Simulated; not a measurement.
## Simulated STM of Au(511)

Aim: Tersoff-Hamann images and vacuum spectra of Au(511).

Calculated with an electronic-structure code; plane-wave DFT, PBE-D3(BJ), built-in PAW, in the first sound run; inputs show where later runs differ.

### 1. The starting structure

The cell holds 11 atoms: 11 Au. Its edges and angles: a = 2.885 Å, b = 7.633 Å, c = 24.852 Å, α = 90.0°, β = 90.0°, γ = 100.9°. Vacuum lies along c.

### 2. Relaxation

The structure is relaxed first, because levels and dipoles at a surface follow the positions of the outer atoms.

Input file input.yaml:

```yaml
crystal:
  lattice:
    - [2.88499567, 0.0, 0.0]
    - [-1.44249783, 7.49543861, 0.0]
    - [0.0, 0.0, 24.851963661]
  atoms:
    - { symbol: Au, position: [0.55555556, 0.11111111, 0.3420252869] }
    - { symbol: Au, position: [0.74074074, 0.48148148, 0.3736202295] }
    - { symbol: Au, position: [0.92592593, 0.85185185, 0.4052151721] }
    - { symbol: Au, position: [0.11111111, 0.22222222, 0.4368101147] }
    - { symbol: Au, position: [0.2962963, 0.59259259, 0.4684050574] }
    - { symbol: Au, position: [0.48148148, 0.96296296, 0.5] }
    - { symbol: Au, position: [0.66666667, 0.33333333, 0.5315949426] }
    - { symbol: Au, position: [0.85185185, 0.7037037, 0.5631898853] }
    - { symbol: Au, position: [0.03703704, 0.07407407, 0.5947848279] }
    - { symbol: Au, position: [0.22222222, 0.44444444, 0.6263797705] }
    - { symbol: Au, position: [0.40740741, 0.81481481, 0.6579747131] }
kpoints:
  mp_grid: { grid: [10, 4, 1] }
hamiltonian:
  xc: pbe
  dispersion: d3bj
scf:
  occupations: { method: fermi_dirac, width: 0.1 }
  convergence: { dr2_threshold: 1.0e-08 }
efield:
  axis: 3
  dipole_correction: true
  ramp_position: 0.97
  ramp_width: 0.06
relax:
  f_tol: 0.015
  max_steps: 90
  constraints: [{ sites: [0, 1, 2] }]
output:
  write_potential: true
  write_density: true
  volumetric_format: npy
```

Launch:

```sh
> dft run input.yaml --threads 4 --pin off --max-ram 6144MiB --backend cpu --events-out ev --progress --plain --runs-dir out
```

Numbers of over 12 decimals in the logs are rounded to 6 here.

The program printed:

```text
Warning: crystal.symmetry: narrowed to the stabiliser of the k-point mesh — unitary ops 2 → 1; excluded 1 operation that carries a point of the 10×4×1 mesh (shift [0, 0, 0]) off the mesh (the run samples exactly the mesh kpoints.mp_grid names, as under crystal.symmetry.detect: false, and its converged state has the mesh's symmetry, not the crystal's; ε∞, the Born charges and the force constants of a linear response (`dielectric:` by the response, `phonons.method: dfpt`) are averaged over those of the crystal's operations that the state keeps within a tolerance, where `mesh_tensors`, `unaveraged_element` or `gamma_mean_max_change_ev_ang2` stands beside them; [rest of the remark cut]
Engine: dft, aarch64-unknown-linux-gnu
Pseudopotentials: kind: paw
Pseudopotential: Au, paw, valence charge 19, recommended cutoff 420 eV (normal), Au.paw
Functional definition: PBE
  parameter kappa = 0.804
  parameter beta = 0.066725
  exchange = pbe_x(kappa = kappa, mu = beta*pi^2/3)
  correlation = pbe_c(beta = beta)
Crystal: 11 atoms, lattice volume = 537.407 Å³
Basis set: ecut = 420 eV, 10483 PW (Γ), exchange–correlation on 40×108×360 points (8 copies of the dense FFT grid, shifted against one another)
Bands: 126, of which v1, the nominal top of the filled ones, is band 105 counted from 1 (104 counted from 0)
Symmetry: 1 space group operations
k-points: 22 of 40 (time reversal used)
Non-local potential: Au, projectors of the file, l = 0: 3, l = 1: 2, l = 2: 2, l = 3: 1
PAW form: soft (Blöchl's): semilocal exchange-correlation on the pseudo side does not see the compensation charge
PAW one-centre angular grid: Au, 590 points (default); XC on 64 Gauss nodes
Initial density: superposition of atomic densities (neutral atoms: chi_scale 0, normalization atom), corrected by the library's trained network
Initial wavefunctions: pseudopotential atomic-orbital guess
Functional: x = pbe(κ = 0.804, μ = 0.219515), c = pbe(β = 0.066725)
SCF iter   1: F=—  HF=-144645.375999 eV  |F-HF|=—  |Δ(HF+E_count)|=         —  Δρ=2.56e-3  dr2=4.58e-1  ethr=1.77e-3  p=0.000 e·Å  D=2.55e-14 V/Å  ΔV_dip=-0.00 eV  dr2_dipole=2.25e-8  V_vac-E_F(+/−)=4.67/4.67 eV  ⟨swp⟩=7.3  Hψ=11388  notcnv=0  defer=122
efield: sawtooth ramp at fractional position 0.9700 (set: `efield.ramp_position`, or a place that a band, a saddle search or an elastic batch's reference lends), width 0.0600; the density the first Hamiltonian is built on has a dipole p = 0.000 e·Å; the dipole correction subtracts the counter field D = 2.55e-14 V/Å, which shifts the + side's vacuum level by -0.00 eV against the − side's; the planar-averaged density in the ramp window peaks in size at 7.4e-6 e/Å³
preconditioner: auto → LDOS  [metal: Δε(μ)=0.014 eV  Ē_g=8.750 eV  σ=0.100 eV  W_gap=0.03  n_scr=98 (ndim 8)  ℏωp=17.6 eV  f_vac=0.595  D(μ)=3.75/eV (n_scr^D=18)  β→1.0]
SCF iter   2: F=—  HF=-144645.376888 eV  |F-HF|=—  |Δ(HF+E_count)|=   8.89e-4  Δρ=1.83e-3  dr2=5.72e-2  ethr=2.19e-4  p=0.000 e·Å  D=1.55e-6 V/Å  ΔV_dip=-0.00 eV  dr2_dipole=2.37e-9  V_vac-E_F(+/−)=5.05/5.05 eV  ⟨swp⟩=2.0  Hψ=4351  notcnv=0  defer=216
SCF iter   3: F=—  HF=-144645.369857 eV  |F-HF|=—  |Δ(HF+E_count)|=   7.03e-3  Δρ=5.66e-4  dr2=3.54e-3  ethr=2.74e-5  p=0.000 e·Å  D=6.15e-6 V/Å  ΔV_dip=-0.00 eV  dr2_dipole=2.20e-8  V_vac-E_F(+/−)=4.99/4.99 eV  ⟨swp⟩=2.0  Hψ=4012  notcnv=0  defer=216
SCF iter   4: F=—  HF=-144645.369282 eV  |F-HF|=—  |Δ(HF+E_count)|=   5.75e-4  Δρ=1.71e-4  dr2=3.29e-4  ethr=1.69e-6  p=-0.000 e·Å  D=-3.19e-6 V/Å  ΔV_dip=0.00 eV  dr2_dipole=5.38e-9  V_vac-E_F(+/−)=5.02/5.02 eV  ⟨swp⟩=2.2  Hψ=4141  notcnv=0  defer=216
SCF iter   5: F=—  HF=-144645.369243 eV  |F-HF|=—  |Δ(HF+E_count)|=   3.96e-5  Δρ=3.97e-5  dr2=1.61e-5  ethr=1.57e-7  p=0.000 e·Å  D=1.48e-6 V/Å  ΔV_dip=-0.00 eV  dr2_dipole=9.29e-11  V_vac-E_F(+/−)=5.02/5.02 eV  ⟨swp⟩=3.1  Hψ=4934  notcnv=0  defer=216
SCF iter   6: F=—  HF=-144645.369259 eV  |F-HF|=—  |Δ(HF+E_count)|=   1.64e-5  Δρ=1.71e-5  dr2=2.20e-6  ethr=7.72e-9  p=0.000 e·Å  D=1.13e-8 V/Å  ΔV_dip=-0.00 eV  dr2_dipole=6.75e-11  V_vac-E_F(+/−)=5.03/5.03 eV  ⟨swp⟩=2.1  Hψ=4154  notcnv=0  defer=213
SCF iter   7: F=—  HF=-144645.369259 eV  |F-HF|=—  |Δ(HF+E_count)|=   4.00e-7  Δρ=5.14e-6  dr2=1.24e-7  ethr=1.05e-9  p=0.000 e·Å  D=1.57e-7 V/Å  ΔV_dip=-0.00 eV  dr2_dipole=4.33e-13  V_vac-E_F(+/−)=5.03/5.03 eV  ⟨swp⟩=2.0  Hψ=3890  notcnv=0  defer=213
SCF iter   8: F=—  HF=-144645.369260 eV  |F-HF|=—  |Δ(HF+E_count)|=   2.20e-7  Δρ=1.26e-6  dr2=1.19e-8  ethr=4.78e-12  p=0.000 e·Å  D=2.80e-8 V/Å  ΔV_dip=-0.00 eV  dr2_dipole=9.63e-14  V_vac-E_F(+/−)=5.03/5.03 eV  ⟨swp⟩=11.1  Hψ=19936  notcnv=0
SCF iter   9: F=-144645.369260 eV  HF=-144645.369260 eV  |F-HF|=1.33e-8  |Δ(HF+E_count)|=   3.26e-8  Δρ=4.11e-7  dr2=9.65e-10  ethr=4.78e-12  p=-0.000 e·Å  D=-1.40e-8 V/Å  ΔV_dip=0.00 eV  dr2_dipole=1.79e-13  V_vac-E_F(+/−)=5.03/5.03 eV  ⟨swp⟩=9.4  Hψ=18066  notcnv=0
SCF 1 converged in 9 iterations: F = -144645.369260 eV  dr2 = 9.65e-10
  greatest PAW one-centre occupation: 1.000 electrons in one spin orbital (limit 2), on the Au atom at site 4 (counted from 0), in its partial waves of l = 0
relax step   1: F+E_penalty+E_count = -144645.36925967 eV  Δ(F+E_penalty+E_count) = +0.000e0 eV  max|allowed force component| = 5.700e-1 eV/Å  Δτ_max = 0.0000 Å  (9 SCF iters, accepted)
Initial density: handed on by an earlier stage of this run
Initial wavefunctions: those handed on with the density
iter 1 solved again at ethr=3.76e-5 eV; its pass at ethr=3.10e-3 eV (dr2=7.87e-2 eV) is discarded
SCF iter   1: F=—  HF=-144645.465153 eV  |F-HF|=—  |Δ(HF+E_count)|=         —  Δρ=3.48e-3  dr2=6.45e-2  ethr=3.76e-5  p=-0.000 e·Å  D=-6.60e-8 V/Å  ΔV_dip=0.00 eV  dr2_dipole=1.91e-3  V_vac-E_F(+/−)=5.04/5.04 eV  ⟨swp⟩=2.1  Hψ=10658  notcnv=0  defer=232
efield: sawtooth ramp at fractional position 0.9700 (set: `efield.ramp_position`, or a place that a band, a saddle search or an elastic batch's reference lends), width 0.0600; the density the first Hamiltonian is built on has a dipole p = -0.000 e·Å; the dipole correction subtracts the counter field D = -6.60e-8 V/Å, which shifts the + side's vacuum level by +0.00 eV against the − side's; the planar-averaged density in the ramp window peaks in size at 1.1e-6 e/Å³
preconditioner: auto → LDOS  [metal: Δε(μ)=0.020 eV  Ē_g=8.809 eV  σ=0.100 eV  W_gap=0.05  n_scr=98 (ndim 8)  ℏωp=17.6 eV  f_vac=0.593  D(μ)=3.87/eV (n_scr^D=22)  β→1.0]
[...]
SCF iter   5: F=—  HF=-144645.462651 eV  |F-HF|=—  |Δ(HF+E_count)|=   9.22e-6  Δρ=4.66e-5  dr2=2.31e-5  ethr=5.61e-8  p=-0.003 e·Å  D=-9.19e-4 V/Å  ΔV_dip=0.02 eV  dr2_dipole=4.03e-6  V_vac-E_F(+/−)=5.07/5.04 eV  ⟨swp⟩=2.0  Hψ=3533  notcnv=0  defer=235
SCF iter   6: F=—  HF=-144645.462667 eV  |F-HF|=—  |Δ(HF+E_count)|=   1.68e-5  Δρ=9.74e-6  dr2=1.41e-6  ethr=1.11e-8  p=-0.003 e·Å  D=-9.75e-4 V/Å  ΔV_dip=0.02 eV  dr2_dipole=3.45e-7  V_vac-E_F(+/−)=5.07/5.04 eV  ⟨swp⟩=2.0  Hψ=4149  notcnv=0  defer=235
SCF iter   7: F=—  HF=-144645.462661 eV  |F-HF|=—  |Δ(HF+E_count)|=   6.42e-6  Δρ=2.54e-6  dr2=4.15e-8  ethr=6.74e-10  p=-0.003 e·Å  D=-9.91e-4 V/Å  ΔV_dip=0.02 eV  dr2_dipole=7.29e-9  V_vac-E_F(+/−)=5.07/5.04 eV  ⟨swp⟩=2.0  Hψ=4056  notcnv=0  defer=235
SCF iter   8: F=-144645.462661 eV  HF=-144645.462661 eV  |F-HF|=1.20e-8  |Δ(HF+E_count)|=   6.28e-8  Δρ=7.13e-7  dr2=2.64e-9  ethr=4.78e-12  p=-0.003 e·Å  D=-9.96e-4 V/Å  ΔV_dip=0.02 eV  dr2_dipole=7.33e-12  V_vac-E_F(+/−)=5.07/5.04 eV  ⟨swp⟩=10.3  Hψ=19487  notcnv=0
SCF 3 converged in 8 iterations: F = -144645.462661 eV  dr2 = 2.64e-9
relax step   3: F+E_penalty+E_count = -144645.46266102 eV  Δ(F+E_penalty+E_count) = -1.243e-2 eV  max|allowed force component| = 3.543e-2 eV/Å  Δτ_max = 0.0816 Å  (8 SCF iters, accepted)
SCF iter   1: F=—  HF=-144645.463885 eV  |F-HF|=—  |Δ(HF+E_count)|=         —  Δρ=6.70e-4  dr2=1.64e-3  ethr=1.15e-5  p=-0.003 e·Å  D=-9.95e-4 V/Å  ΔV_dip=0.02 eV  dr2_dipole=1.40e-5  V_vac-E_F(+/−)=5.07/5.04 eV  ⟨swp⟩=3.1  Hψ=5564  notcnv=0  defer=238
efield: sawtooth ramp at fractional position 0.9700 (set: `efield.ramp_position`, or a place that a band, a saddle search or an elastic batch's reference lends), width 0.0600; the density the first Hamiltonian is built on has a dipole p = -0.003 e·Å; the dipole correction subtracts the counter field D = -9.95e-4 V/Å, which shifts the + side's vacuum level by +0.02 eV against the − side's; the planar-averaged density in the ramp window peaks in size at 4.0e-6 e/Å³
preconditioner: auto → LDOS  [metal: Δε(μ)=0.013 eV  Ē_g=8.778 eV  σ=0.100 eV  W_gap=0.03  n_scr=98 (ndim 8)  ℏωp=17.6 eV  f_vac=0.592  D(μ)=3.94/eV (n_scr^D=22)  β→1.0]
SCF iter   2: F=—  HF=-144645.463639 eV  |F-HF|=—  |Δ(HF+E_count)|=   2.46e-4  Δρ=3.22e-4  dr2=9.10e-4  ethr=7.83e-7  p=-0.003 e·Å  D=-8.79e-4 V/Å  ΔV_dip=0.02 eV  dr2_dipole=5.85e-5  V_vac-E_F(+/−)=5.07/5.05 eV  ⟨swp⟩=2.7  Hψ=5535  notcnv=0  defer=238
SCF iter   3: F=—  HF=-144645.463357 eV  |F-HF|=—  |Δ(HF+E_count)|=   2.82e-4  Δρ=6.35e-5  dr2=3.63e-5  ethr=4.35e-7  p=-0.003 e·Å  D=-1.03e-3 V/Å  ΔV_dip=0.03 eV  dr2_dipole=2.14e-6  V_vac-E_F(+/−)=5.07/5.05 eV  ⟨swp⟩=2.0  Hψ=4262  notcnv=0  defer=238
SCF iter   4: F=—  HF=-144645.463346 eV  |F-HF|=—  |Δ(HF+E_count)|=   1.08e-5  Δρ=2.43e-5  dr2=8.05e-6  ethr=1.74e-8  p=-0.003 e·Å  D=-1.02e-3 V/Å  ΔV_dip=0.03 eV  dr2_dipole=8.54e-7  V_vac-E_F(+/−)=5.07/5.05 eV  ⟨swp⟩=3.0  Hψ=4986  notcnv=0  defer=238
SCF iter   5: F=—  HF=-144645.463369 eV  |F-HF|=—  |Δ(HF+E_count)|=   2.28e-5  Δρ=6.67e-6  dr2=5.05e-7  ethr=3.85e-9  p=-0.003 e·Å  D=-1.05e-3 V/Å  ΔV_dip=0.03 eV  dr2_dipole=1.14e-7  V_vac-E_F(+/−)=5.07/5.04 eV  ⟨swp⟩=2.1  Hψ=3896  notcnv=0  defer=238
SCF iter   6: F=—  HF=-144645.463369 eV  |F-HF|=—  |Δ(HF+E_count)|=  4.95e-10  Δρ=2.16e-6  dr2=6.15e-8  ethr=2.41e-10  p=-0.003 e·Å  D=-1.06e-3 V/Å  ΔV_dip=0.03 eV  dr2_dipole=9.57e-9  V_vac-E_F(+/−)=5.07/5.04 eV  ⟨swp⟩=2.0  Hψ=4258  notcnv=0  defer=238
SCF iter   7: F=-144645.463369 eV  HF=-144645.463369 eV  |F-HF|=1.20e-8  |Δ(HF+E_count)|=   7.33e-9  Δρ=6.27e-7  dr2=1.91e-9  ethr=4.78e-12  p=-0.003 e·Å  D=-1.06e-3 V/Å  ΔV_dip=0.03 eV  dr2_dipole=2.81e-10  V_vac-E_F(+/−)=5.07/5.04 eV  ⟨swp⟩=10.2  Hψ=19245  notcnv=0
SCF 4 converged in 7 iterations: F = -144645.463369 eV  dr2 = 1.91e-9
relax step   4: F+E_penalty+E_count = -144645.46336853 eV  Δ(F+E_penalty+E_count) = -7.075e-4 eV  max|allowed force component| = 6.077e-3 eV/Å  Δτ_max = 0.0229 Å  (7 SCF iters, accepted)
NSCF: frozen V_eff on 22 k-points
the band table was solved once a step of the walk had ended and its energy, with any forces and stress, was formed, with the checks that follow a solve (15381 applications of the Hamiltonian). They found nothing against the state; the energy, forces and stress were not computed again (output.eigenvalues in the input reference)
SCF converged after 7 iterations
Free energy (F): -144645.463369 eV
Harris-Foulkes:  -144645.463369 eV  (|F-HF|=1.20e-8)
Internal energy: -144645.338797 eV  (E = F + TS)
E sigma→0 (E₀):  -144645.401083 eV
Entropy (-TS):   -0.124571 eV (-11.325 meV/atom)
Fermi energy:    3.847320 eV
Dipole field:    D = -0.001074 V/Å  (p = -0.003189 e·Å, saw-weighted, corrected)
Work function:   Φ+ = 5.0714 eV   Φ− = 5.0447 eV
Levels:          The Fermi level and band energies are counted from a zero that moves with the ramp; work functions are not
--- Per-component energies (eV) ---
  E_band       = -5702.865333
  E_kinetic    = 6648.863357
  E_local      = -335412.899704  (includes V_loc(G=0)·N_el)
  E_nonlocal   = 818.733759
  E_hartree    = 164621.269065
  E_xc         = -2501.930769
  E_vxc        = -3018.647255  (∫ρ·V_xc dr)
  E_paw        = -106776.101409  (= ΣΔE_a)
  E_vpaw       = -3981.489765  (= ΣTr[D̂ρ^β])
  E_aug_tail   = 0.015969  (compensation charges beyond the density's cutoff)
  E_efield     = 0.000002  (sawtooth field / dipole correction)
  E_vefield    = 0.014392  (∫n·V_field dr)
  E_ewald      = 127961.952440
  E_disp       = -5.241509  (pairwise vdW)
  E_smearing   = -0.124571  (= −TS)
  E_closure    = -0.000000  (closes the sum)
  Σ components = -144645.463369   (vs F -144645.463369, Δ=0.00e0)
--- Forces (eV/Å), atoms counted from 1 ---
  atom   1  Au     0.00106189     0.07194104     0.31952162
  atom   2  Au    -0.00064522     0.07298108     0.02723453
  atom   3  Au     0.00046289    -0.15201621    -0.34936974
  atom   4  Au    -0.00003697    -0.00141786     0.00052856
  atom   5  Au    -0.00028039    -0.00013182     0.00147713
  atom   6  Au     0.00000346     0.00167169     0.00506552
  atom   7  Au    -0.00014250     0.00014894     0.00091976
  atom   8  Au    -0.00022934     0.00380478     0.00358613
  atom   9  Au    -0.00023851    -0.00079482    -0.00607675
  atom  10  Au     0.00046543     0.00122067    -0.00214201
  atom  11  Au    -0.00042048     0.00257978    -0.00075431
  max |Σ_I F_I| component: 1.27e-5 eV/Å
--- Band table (eV; the first three rows and the last of 22) ---
  k-point 0: bands = [... 101 lower, 2.0971, 2.1080, 2.1743, 2.5791, 2.7101, 2.8237, 3.9101, 4.1289, ... 17 higher]
  k-point 1: bands = [... 101 lower, 2.0505, 2.0795, 2.2174, 2.4258, 2.8042, 3.3818, 4.0607, 4.6246, ... 17 higher]
  k-point 2: bands = [... 101 lower, 2.0746, 2.0830, 2.1108, 2.2271, 3.4741, 3.8572, 4.2214, 5.1419, ... 17 higher]
  k-point 21: bands = [... 101 lower, 4.2350, 4.7162, 4.8657, 4.8914, 5.5071, 5.9895, 6.1439, 6.3681, ... 17 higher]
--- Relaxed structure (4 steps of the walk, 4 accepted, 0 SCFs on fresh bases) ---
  F+E_penalty+E_count = -144645.46336853 eV   max|allowed force component| = 6.077e-3 eV/Å
  atoms:
    - { symbol: Au, position: [0.555556, 0.111111, 0.3420252869] }
    - { symbol: Au, position: [0.740741, 0.481481, 0.3736202295] }
    - { symbol: Au, position: [0.925925925, 0.85185185, 0.405215] }
    - { symbol: Au, position: [0.110865, 0.222227, 0.438495] }
    - { symbol: Au, position: [0.297370, 0.596086, 0.469475] }
    - { symbol: Au, position: [0.482937, 0.967700, 0.504080] }
    - { symbol: Au, position: [0.665068, 0.331177, 0.535234] }
    - { symbol: Au, position: [0.851578, 0.705886, 0.564545] }
    - { symbol: Au, position: [0.041670, 0.087517, 0.605777] }
    - { symbol: Au, position: [0.223602, 0.448349, 0.631402] }
    - { symbol: Au, position: [0.404209, 0.812932, 0.658513] }
```

Run time: 2.5 min. Hardware: 4 threads of Arm Neoverse V2, shared host; peak memory 2 GiB.

Step by step:

```
step  energy less that of the first step (eV)  largest force component (eV/Å)
   1                                   0.0000                          0.5700
   2                                  -0.0810                          0.1227
   3                                  -0.0934                          0.0354
   4                                  -0.0941                          0.0061
```

The atoms that moved most (Å):

```
atom      dx      dy     dz  length
 Au9  -0.006   0.101  0.273   0.291
Au10  -0.002   0.029  0.125   0.128
 Au6  -0.003   0.036  0.101   0.107
 Au7  -0.002  -0.016  0.090   0.092
 Au4  -0.001   0.000  0.042   0.042
 Au8  -0.004   0.016  0.034   0.038
 Au5  -0.002   0.026  0.027   0.037
Au11  -0.007  -0.014  0.013   0.021
```

This step gave:

* energy at zero smearing: -144645.4011 eV
* work function, upper face: 5.071 eV
* work function, lower face: 5.045 eV
* dipole along the normal: -0.003189 e·Å
* step between the vacuum levels: 0.02668 eV

The relaxation took 4 steps and lowered the energy by 0.094 eV; the largest force on the free atoms ends at 0.0061 eV/Å.

The work function of the upper face is 5.07 eV.

(Continued in part 2 of 3.)

[Logs are printed without paths, hosts, clocks, repeated set-up lines and the standing remarks that a program may print on its own settings, such as how far it seeks lower states.]

[Hosts, paths, dates, database ids (printed as entryN), source tags and the programs' standing remarks are cut or masked in the printed files.]
